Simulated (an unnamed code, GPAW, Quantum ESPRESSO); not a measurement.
# Zr7TiB16 (Ti on 12 % of the Zr sites, one arrangement): spectral function in the small cell's zone

Wanted: the spectral function A(k,E) of Zr7TiB16 (Ti on 12 % of the Zr sites, one arrangement) along the parent's path.

Method: DFT, PBE, plane-wave PAW, default files, scalar-relativistic, in the first sound run; inputs show where later runs differ, in the unnamed code, Quantum ESPRESSO 7.5 and GPAW 26.7.0.

The structure was built from a prototype and need not be the compound's stable phase.

### Step 1. The structure

It takes space group Fmmm (No. 69, orthorhombic). The conventional cell has a = 6.990 Å, b = 10.920 Å, c = 12.610 Å, α = 90.00°, β = 90.00°, γ = 90.00°. Nearest to Zr lie 12 B at 2.52 Å. Zr has 12 B at 2.52 Å nearest. Ti has 12 B at 2.52 Å nearest. B has 3 B at 1.82 Å and 6 Zr at 2.52 Å nearest. Nearest to B lie 3 B at 1.82 Å and 5 Zr at 2.52 Å and 1 Ti at 2.52 Å. It derives from ZrB2. How the cell was made: substitutional alloy; site: Zr; solute: Ti; fraction 0.125; sites picked by the rule 'random', which a small cell need not show; lattice typed at the start. Farther neighbours are not listed.

### Step 2. Relaxation

Atoms near a foreign or missing neighbour move off the ideal sites, so they are relaxed first.

Contents of input.yaml:

```yaml
crystal:
  lattice:
    - [0.0, -5.4601169658, -3.494925]
    - [0.0, -5.4601169658, 3.494925]
    - [-6.3048, 0.0, -3.494925]
  atoms:
    - { symbol: Zr, position: [0.875, 0.625, 0.75] }
    - { symbol: Zr, position: [0.625, 0.875, 0.25] }
    - { symbol: Zr, position: [0.75, 0.25, 0.5] }
    - { symbol: Zr, position: [0.25, 0.75, 0.5] }
    - { symbol: Zr, position: [0.375, 0.125, 0.75] }
    - { symbol: Zr, position: [0.5, 0.5, 0.0] }
    - { symbol: Zr, position: [0.125, 0.375, 0.25] }
    - { symbol: Ti, position: [0.0, 0.0, 0.0] }
    - { symbol: B, position: [0.6666666667, 0.6666666667, 0.5] }
    - { symbol: B, position: [0.4166666667, 0.9166666667, 0.0] }
    - { symbol: B, position: [0.5416666667, 0.2916666667, 0.25] }
    - { symbol: B, position: [0.0416666667, 0.7916666667, 0.25] }
    - { symbol: B, position: [0.1666666667, 0.1666666667, 0.5] }
    - { symbol: B, position: [0.2916666667, 0.5416666667, 0.75] }
    - { symbol: B, position: [0.9166666667, 0.4166666667, 0.0] }
    - { symbol: B, position: [0.7916666667, 0.0416666667, 0.75] }
    - { symbol: B, position: [0.4583333333, 0.7083333333, 0.75] }
    - { symbol: B, position: [0.2083333333, 0.9583333333, 0.25] }
    - { symbol: B, position: [0.3333333333, 0.3333333333, 0.5] }
    - { symbol: B, position: [0.8333333333, 0.8333333333, 0.5] }
    - { symbol: B, position: [0.9583333333, 0.2083333333, 0.75] }
    - { symbol: B, position: [0.0833333333, 0.5833333333, 0.0] }
    - { symbol: B, position: [0.7083333333, 0.4583333333, 0.25] }
    - { symbol: B, position: [0.5833333333, 0.0833333333, 0.0] }
kpoints:
  mp_grid: { grid: [6, 6, 6] }
scf:
  occupations: { method: fermi_dirac, width: 0.05 }
  n_extra_bands: 25
hamiltonian:
  xc: pbe
  pseudopotentials: { kind: paw }
output:
  forces: true
relax:
  f_tol: 0.04
  max_steps: 40
```

On the command line:

```sh
> dft run input.yaml --threads 4 --pin off --max-ram 14336MiB --backend cpu --events-out ev --progress --plain --runs-dir out
```

Numbers of over 12 decimals in the logs are rounded to 6 here.

The program printed:

```text
scf.n_extra_bands = 25 over 72 filled bands (N_el = 144.0): the run solves 97 bands
Engine: dft, aarch64-unknown-linux-gnu
Pseudopotentials: kind: paw
Pseudopotential: Zr, paw, valence charge 12, recommended cutoff 420 eV (normal), Zr.paw
Pseudopotential: Ti, paw, valence charge 12, recommended cutoff 420 eV (normal), Ti.paw
Pseudopotential: B, paw, valence charge 3, recommended cutoff 420 eV (normal), B.paw
Functional definition: PBE
  parameter kappa = 0.804
  parameter beta = 0.066725
  exchange = pbe_x(kappa = kappa, mu = beta*pi^2/3)
  correlation = pbe_c(beta = beta)
Crystal: 24 atoms, lattice volume = 240.625 Å³
Basis set: ecut = 420 eV, 4673 PW (Γ), exchange–correlation on 90×90×100 points (8 copies of the dense FFT grid, shifted against one another)
Bands: 97, of which v1, the nominal top of the filled ones, is band 72 counted from 1 (71 counted from 0)
Symmetry: 8 space group operations
Space group: Fmmm (ITA 69), of the structure as read, at distance tolerance 6.2e-5 Å
k-points: 46 of 216
Non-local potential: Zr, projectors of the file, l = 0: 3, l = 1: 2, l = 2: 2, l = 3: 2
Non-local potential: Ti, projectors of the file, l = 0: 3, l = 1: 2, l = 2: 3, l = 3: 1
Non-local potential: B, projectors of the file, l = 0: 2, l = 1: 2, l = 2: 1
PAW form: soft (Blöchl's): semilocal exchange-correlation on the pseudo side does not see the compensation charge
PAW one-centre angular grid: Zr, 590 points (default); XC on 64 Gauss nodes
PAW one-centre angular grid: Ti, 590 points (default); XC on 64 Gauss nodes
PAW one-centre angular grid: B, 110 points (default); XC on 64 Gauss nodes
Initial density: superposition of atomic densities (neutral atoms: chi_scale 0, normalization atom), corrected by the library's trained network
Initial wavefunctions: pseudopotential atomic-orbital guess
Functional: x = pbe(κ = 0.804, μ = 0.219515), c = pbe(β = 0.066725)
SCF iter   1: F=—  HF=-34305.334934 eV  |F-HF|=—  |Δ(HF+E_count)|=         —  Δρ=4.38e-3  dr2=1.24e-1  ethr=1.77e-3  ⟨swp⟩=5.2  Hψ=17229  notcnv=0  defer=286
preconditioner: auto → Kerker (q_TF=auto, 2.505 Å⁻¹)  [metal: Δε(μ)=0.127 eV  Ē_g=8.118 eV  σ=0.050 eV  W_gap=0.49  n_scr=66 (ndim 8)  ℏωp=21.4 eV  f_vac=0.000  D(μ)=1.90/eV (n_scr^D=12)]
SCF iter   2: F=—  HF=-34305.323003 eV  |F-HF|=—  |Δ(HF+E_count)|=   1.19e-2  Δρ=2.48e-3  dr2=4.53e-2  ethr=8.61e-5  ⟨swp⟩=2.0  Hψ=5389  notcnv=0  defer=557
SCF iter   3: F=—  HF=-34305.318464 eV  |F-HF|=—  |Δ(HF+E_count)|=   4.54e-3  Δρ=2.77e-4  dr2=2.82e-4  ethr=3.15e-5  ⟨swp⟩=2.0  Hψ=4587  notcnv=0  defer=557
SCF iter   4: F=—  HF=-34305.318378 eV  |F-HF|=—  |Δ(HF+E_count)|=   8.62e-5  Δρ=6.39e-5  dr2=2.46e-5  ethr=1.96e-7  ⟨swp⟩=2.1  Hψ=7662  notcnv=0  defer=636
iter 5 did not close the SCF: its close was put off for the readings that it lacked (scf_convergence_deferred on its scf_iter line)
SCF iter   5: F=-34305.318373 eV  HF=-34305.318373 eV  |F-HF|=7.68e-7  |Δ(HF+E_count)|=   4.60e-6  Δρ=1.49e-5  dr2=1.15e-6  ethr=1.71e-8  ⟨swp⟩=2.0  Hψ=4986  notcnv=0  defer=639
SCF iter   6: F=-34305.318373 eV  HF=-34305.318373 eV  |F-HF|=2.08e-8  |Δ(HF+E_count)|=   2.01e-7  Δρ=3.44e-6  dr2=3.86e-8  ethr=8.01e-10  ⟨swp⟩=1.0  Hψ=11432  notcnv=0
SCF 1 converged in 6 iterations: F = -34305.318373 eV  dr2 = 3.86e-8
  greatest PAW one-centre occupation: 0.999 electrons in one spin orbital (limit 2), on the Ti atom at site 7 (counted from 0), in its partial waves of l = 0
relax step   1: F+E_penalty+E_count = -34305.31837321 eV  Δ(F+E_penalty+E_count) = +0.000e0 eV  max|allowed force component| = 2.723e-1 eV/Å  Δτ_max = 0.0000 Å  (6 SCF iters, dr2 threshold 4.00e-5 eV, accepted)
Initial density: handed on by an earlier stage of this run
Initial wavefunctions: those handed on with the density
iter 1 solved again at ethr=1.15e-4 eV; its pass at ethr=3.10e-3 eV (dr2=1.65e-1 eV) is discarded
SCF iter   1: F=—  HF=-34305.383232 eV  |F-HF|=—  |Δ(HF+E_count)|=         —  Δρ=4.16e-3  dr2=1.61e-1  ethr=1.15e-4  ⟨swp⟩=1.1  Hψ=11145  notcnv=0  defer=686
preconditioner: auto → Kerker (q_TF=auto, 2.505 Å⁻¹)  [metal: Δε(μ)=0.118 eV  Ē_g=8.111 eV  σ=0.050 eV  W_gap=0.45  n_scr=66 (ndim 8)  ℏωp=21.4 eV  f_vac=0.000  D(μ)=1.92/eV (n_scr^D=12)]
SCF iter   2: F=—  HF=-34305.365160 eV  |F-HF|=—  |Δ(HF+E_count)|=   1.81e-2  Δρ=2.58e-3  dr2=6.97e-2  ethr=1.12e-4  ⟨swp⟩=1.0  Hψ=3770  notcnv=0  defer=686
SCF iter   3: F=—  HF=-34305.351438 eV  |F-HF|=—  |Δ(HF+E_count)|=   1.37e-2  Δρ=3.61e-4  dr2=4.44e-4  ethr=4.84e-5  ⟨swp⟩=2.0  Hψ=5224  notcnv=0  defer=686
SCF iter   4: F=—  HF=-34305.351306 eV  |F-HF|=—  |Δ(HF+E_count)|=   1.32e-4  Δρ=5.87e-5  dr2=1.99e-5  ethr=3.08e-7  ⟨swp⟩=2.0  Hψ=5934  notcnv=0  defer=686
iter 5 did not close the SCF: its close was put off for the readings that it lacked (scf_convergence_deferred on its scf_iter line)
SCF iter   5: F=-34305.351301 eV  HF=-34305.351302 eV  |F-HF|=4.64e-7  |Δ(HF+E_count)|=   3.92e-6  Δρ=1.19e-5  dr2=6.86e-7  ethr=1.38e-8  ⟨swp⟩=2.0  Hψ=6862  notcnv=0  defer=692
SCF iter   6: F=-34305.351301 eV  HF=-34305.351302 eV  |F-HF|=2.37e-8  |Δ(HF+E_count)|=   1.11e-7  Δρ=2.56e-6  dr2=3.14e-8  ethr=4.77e-10  ⟨swp⟩=1.9  Hψ=11628  notcnv=0
SCF 2 converged in 6 iterations: F = -34305.351301 eV  dr2 = 3.14e-8
relax step   2: F+E_penalty+E_count = -34305.35130149 eV  Δ(F+E_penalty+E_count) = -3.293e-2 eV  max|allowed force component| = 4.107e-1 eV/Å  Δτ_max = 0.0276 Å  (6 SCF iters, dr2 threshold 4.63e-6 eV, accepted)
SCF iter   1: F=—  HF=-34305.380007 eV  |F-HF|=—  |Δ(HF+E_count)|=         —  Δρ=1.86e-3  dr2=3.17e-2  ethr=1.66e-4  ⟨swp⟩=2.2  Hψ=7342  notcnv=0  defer=690
preconditioner: auto → Kerker (q_TF=auto, 2.505 Å⁻¹)  [metal: Δε(μ)=0.123 eV  Ē_g=8.115 eV  σ=0.050 eV  W_gap=0.47  n_scr=66 (ndim 8)  ℏωp=21.4 eV  f_vac=0.000  D(μ)=1.92/eV (n_scr^D=12)]
SCF iter   2: F=—  HF=-34305.376284 eV  |F-HF|=—  |Δ(HF+E_count)|=   3.72e-3  Δρ=1.14e-3  dr2=1.38e-2  ethr=2.20e-5  ⟨swp⟩=1.1  Hψ=5163  notcnv=0  defer=681
SCF iter   3: F=—  HF=-34305.373319 eV  |F-HF|=—  |Δ(HF+E_count)|=   2.97e-3  Δρ=1.88e-4  dr2=1.63e-4  ethr=9.56e-6  ⟨swp⟩=2.0  Hψ=5236  notcnv=0  defer=681
SCF iter   4: F=—  HF=-34305.373234 eV  |F-HF|=—  |Δ(HF+E_count)|=   8.50e-5  Δρ=3.11e-5  dr2=2.88e-6  ethr=1.13e-7  ⟨swp⟩=2.0  Hψ=5557  notcnv=0  defer=681
iter 5 did not close the SCF: its close was put off for the readings that it lacked (scf_convergence_deferred on its scf_iter line)
SCF iter   5: F=-34305.373234 eV  HF=-34305.373234 eV  |F-HF|=8.44e-8  |Δ(HF+E_count)|=   4.20e-7  Δρ=5.21e-6  dr2=1.27e-7  ethr=2.00e-9  ⟨swp⟩=2.0  Hψ=5416  notcnv=0  defer=681
SCF iter   6: F=-34305.373234 eV  HF=-34305.373234 eV  |F-HF|=2.26e-9  |Δ(HF+E_count)|=   1.20e-8  Δρ=9.60e-7  dr2=3.82e-9  ethr=8.84e-11  ⟨swp⟩=1.1  Hψ=10144  notcnv=0
SCF 3 converged in 6 iterations: F = -34305.373234 eV  dr2 = 3.82e-9
relax step   3: F+E_penalty+E_count = -34305.37323392 eV  Δ(F+E_penalty+E_count) = -2.193e-2 eV  max|allowed force component| = 1.074e-1 eV/Å  Δτ_max = 0.0173 Å  (6 SCF iters, dr2 threshold 1.05e-5 eV, accepted)
SCF iter   1: F=—  HF=-34305.377456 eV  |F-HF|=—  |Δ(HF+E_count)|=         —  Δρ=9.06e-4  dr2=4.94e-3  ethr=6.13e-5  ⟨swp⟩=2.6  Hψ=7437  notcnv=0  defer=690
preconditioner: auto → Kerker (q_TF=auto, 2.505 Å⁻¹)  [metal: Δε(μ)=0.122 eV  Ē_g=8.114 eV  σ=0.050 eV  W_gap=0.47  n_scr=66 (ndim 8)  ℏωp=21.4 eV  f_vac=0.000  D(μ)=1.92/eV (n_scr^D=12)]
SCF iter   2: F=—  HF=-34305.376768 eV  |F-HF|=—  |Δ(HF+E_count)|=   6.88e-4  Δρ=5.36e-4  dr2=1.91e-3  ethr=3.43e-6  ⟨swp⟩=1.0  Hψ=5155  notcnv=0  defer=688
SCF iter   3: F=—  HF=-34305.376322 eV  |F-HF|=—  |Δ(HF+E_count)|=   4.46e-4  Δρ=4.81e-5  dr2=1.46e-5  ethr=1.33e-6  ⟨swp⟩=2.0  Hψ=5281  notcnv=0  defer=688
SCF iter   4: F=—  HF=-34305.376273 eV  |F-HF|=—  |Δ(HF+E_count)|=   4.88e-5  Δρ=1.21e-5  dr2=6.97e-7  ethr=1.02e-8  ⟨swp⟩=2.0  Hψ=5419  notcnv=0  defer=688
iter 5 did not close the SCF: its close was put off for the readings that it lacked (scf_convergence_deferred on its scf_iter line)
SCF iter   5: F=-34305.376273 eV  HF=-34305.376273 eV  |F-HF|=2.13e-8  |Δ(HF+E_count)|=   1.56e-7  Δρ=2.20e-6  dr2=2.91e-8  ethr=4.84e-10  ⟨swp⟩=2.0  Hψ=5129  notcnv=0  defer=688
SCF iter   6: F=-34305.376273 eV  HF=-34305.376273 eV  |F-HF|=2.62e-10  |Δ(HF+E_count)|=   3.07e-9  Δρ=4.19e-7  dr2=5.52e-10  ethr=2.02e-11  ⟨swp⟩=2.0  Hψ=11791  notcnv=0
SCF 4 converged in 6 iterations: F = -34305.376273 eV  dr2 = 5.52e-10
relax step   4: F+E_penalty+E_count = -34305.37627269 eV  Δ(F+E_penalty+E_count) = -3.039e-3 eV  max|allowed force component| = 7.925e-3 eV/Å  Δτ_max = 0.0067 Å  (6 SCF iters, accepted)
SCF converged after 6 iterations
Free energy (F): -34305.376273 eV
Harris-Foulkes:  -34305.376273 eV  (|F-HF|=2.62e-10)
Internal energy: -34305.360788 eV  (E = F + TS)
E sigma→0 (E₀):  -34305.368530 eV
Entropy (-TS):   -0.015485 eV (-0.645 meV/atom)
Fermi energy:    15.701786 eV
--- Per-component energies (eV) ---
  E_band       = -266.257691
  E_kinetic    = 3424.062347
  E_local      = -4698.670434  (includes V_loc(G=0)·N_el)
  E_nonlocal   = 733.118586
  E_hartree    = 1575.393383
  E_xc         = -1768.334894
  E_vxc        = -2102.964787  (∫ρ·V_xc dr)
  E_paw        = -22980.753595  (= ΣΔE_a)
  E_vpaw       = -772.590427  (= ΣTr[D̂ρ^β])
  E_aug_tail   = 0.000248  (compensation charges beyond the density's cutoff)
  E_ewald      = -10590.176430
  E_smearing   = -0.015485  (= −TS)
  E_closure    = -0.000000  (closes the sum)
  Σ components = -34305.376273   (vs F -34305.376273, Δ=0.00e0)
--- Forces (eV/Å), atoms counted from 1 ---
  atom   1  Zr     0.00435362     0.00051071    -0.00000000
  atom   2  Zr    -0.00435362     0.00051071     0.00000000
  atom   3  Zr    -0.00187212     0.00000000     0.00000000
  atom   4  Zr     0.00187212    -0.00000000    -0.00000000
  atom   5  Zr     0.00435362    -0.00051071     0.00000000
  atom   6  Zr    -0.00000000     0.00000000     0.00000000
  atom   7  Zr    -0.00435362    -0.00051071     0.00000000
  atom   8  Ti    -0.00000000     0.00000000     0.00000000
  atom   9  B     -0.00000000     0.00633899     0.00000000
  atom  10  B     -0.00000000    -0.00792465     0.00385944
  atom  11  B     -0.00554073     0.00191009    -0.00301432
  atom  12  B     -0.00554073     0.00191009     0.00301432
  atom  13  B     -0.00000000     0.00633899     0.00000000
  atom  14  B      0.00554073     0.00191009     0.00301432
  atom  15  B     -0.00000000    -0.00792465    -0.00385944
  atom  16  B      0.00554073     0.00191009    -0.00301432
  atom  17  B      0.00554073    -0.00191009     0.00301432
  atom  18  B     -0.00554073    -0.00191009     0.00301432
  atom  19  B      0.00000000    -0.00633899    -0.00000000
  atom  20  B      0.00000000    -0.00633899    -0.00000000
  atom  21  B      0.00554073    -0.00191009    -0.00301432
  atom  22  B      0.00000000     0.00792465     0.00385944
  atom  23  B     -0.00554073    -0.00191009    -0.00301432
  atom  24  B      0.00000000     0.00792465    -0.00385944
  max |Σ_I F_I| component: 1.39e-17 eV/Å
--- Relaxed structure (4 steps of the walk, 4 accepted, 0 SCFs on fresh bases) ---
  F+E_penalty+E_count = -34305.37627269 eV   max|allowed force component| = 7.925e-3 eV/Å
  atoms:
    - { symbol: Zr, position: [0.874633, 0.625719, 0.751086] }
    - { symbol: Zr, position: [0.625719, 0.874633, 0.248914] }
    - { symbol: Zr, position: [0.750320, 0.249680, 0.499359] }
    - { symbol: Zr, position: [0.249680, 0.750320, 0.500641] }
    - { symbol: Zr, position: [0.374281, 0.125367, 0.751086] }
    - { symbol: Zr, position: [0.5, 0.5, 0] }
    - { symbol: Zr, position: [0.125367, 0.374281, 0.248914] }
    - { symbol: Ti, position: [0, 0, 0] }
    - { symbol: B, position: [0.666533, 0.666533, 0.500000] }
    - { symbol: B, position: [0.412722, 0.917968, 1.366180251453798e-19] }
    - { symbol: B, position: [0.546627, 0.288211, 0.247570] }
    - { symbol: B, position: [0.040641, 0.794197, 0.247570] }
    - { symbol: B, position: [0.166533, 0.166533, 0.500000] }
    - { symbol: B, position: [0.288211, 0.546627, 0.752430] }
    - { symbol: B, position: [0.917968, 0.412722, -1.8622010906873518e-19] }
    - { symbol: B, position: [0.794197, 0.040641, 0.752430] }
    - { symbol: B, position: [0.453373, 0.711789, 0.752430] }
    - { symbol: B, position: [0.205803, 0.959359, 0.247570] }
    - { symbol: B, position: [0.333467, 0.333467, 0.500000] }
    - { symbol: B, position: [0.833467, 0.833467, 0.500000] }
    - { symbol: B, position: [0.959359, 0.205803, 0.752430] }
    - { symbol: B, position: [0.082032, 0.587278, 1.3661802514537944e-19] }
    - { symbol: B, position: [0.711789, 0.453373, 0.247570] }
    - { symbol: B, position: [0.587278, 0.082032, -1.8622010906873537e-19] }
```

Elapsed: 49 s, on 4 threads of Arm Neoverse V2, shared host; peak memory 1.4 GiB.

The steps of the relaxation:

```
step  energy less that of the first step (eV)  largest force component (eV/Å)
   1                                   0.0000                          0.2723
   2                                  -0.0329                          0.4107
   3                                  -0.0549                          0.1074
   4                                  -0.0579                          0.0079
```

Forces are held to the 8 operations that the run works with; a distortion that breaks them can't arise in this run.

The atoms that moved most (Å):

```
atom      dx      dy      dz  length
 B16  -0.015  -0.008  -0.021   0.027
 B12   0.015  -0.008   0.021   0.027
 B11   0.015  -0.008  -0.021   0.027
 B21  -0.015   0.008  -0.021   0.027
 B23   0.015   0.008  -0.021   0.027
 B14  -0.015  -0.008   0.021   0.027
 B17  -0.015   0.008   0.021   0.027
 B18   0.015   0.008   0.021   0.027
```

Final coordinates:

```cif
data_structure
_symmetry_space_group_name_H-M 'P 1'
_symmetry_Int_Tables_number 1
_cell_length_a 6.4829
_cell_length_b 6.4829
_cell_length_c 7.2087
_cell_angle_alpha 105.151
_cell_angle_beta 74.849
_cell_angle_gamma 65.245
_cell_volume 240.63
loop_
_atom_site_label
_atom_site_type_symbol
_atom_site_fract_x
_atom_site_fract_y
_atom_site_fract_z
_atom_site_occupancy
Zr1 Zr 0.87463 0.62572 0.75109 1
Zr2 Zr 0.62572 0.87463 0.24891 1
Zr3 Zr 0.75032 0.24968 0.49936 1
Zr4 Zr 0.24968 0.75032 0.50064 1
Zr5 Zr 0.37428 0.12537 0.75109 1
Zr6 Zr 0.50000 0.50000 0.00000 1
Zr7 Zr 0.12537 0.37428 0.24891 1
Ti8 Ti 0.00000 0.00000 0.00000 1
B9 B 0.66653 0.66653 0.50000 1
B10 B 0.41272 0.91797 0.00000 1
B11 B 0.54663 0.28821 0.24757 1
B12 B 0.04064 0.79420 0.24757 1
B13 B 0.16653 0.16653 0.50000 1
B14 B 0.28821 0.54663 0.75243 1
B15 B 0.91797 0.41272 0.00000 1
B16 B 0.79420 0.04064 0.75243 1
B17 B 0.45337 0.71179 0.75243 1
B18 B 0.20580 0.95936 0.24757 1
B19 B 0.33347 0.33347 0.50000 1
B20 B 0.83347 0.83347 0.50000 1
B21 B 0.95936 0.20580 0.75243 1
B22 B 0.08203 0.58728 0.00000 1
B23 B 0.71179 0.45337 0.24757 1
B24 B 0.58728 0.08203 0.00000 1
```

This step gave:

```yaml
free_energy: -34305.3763 eV
energy_at_zero_smearing: -34305.3685 eV
smearing_term_ts: 0.01548 eV
fermi_energy: 15.70 eV
symmetry_operations: 8
```

The relaxation ends 2.4 meV an atom lower, with a largest force component of 0.0079 eV/Å.

[end of part 1 of 9]

[Logs are printed without paths, hosts, clocks, repeated set-up lines and the standing remarks that a program may print on its own settings, such as how far it seeks lower states.]

[Hosts, paths, dates, database ids (printed as entryN), source tags and the programs' standing remarks are cut or masked in the printed files.]

[Maps of the electrostatic potential energy from the unnamed code leave out the sawtooth potential of an applied field or a dipole correction, so their vacuum need not be flat; work functions include it.]
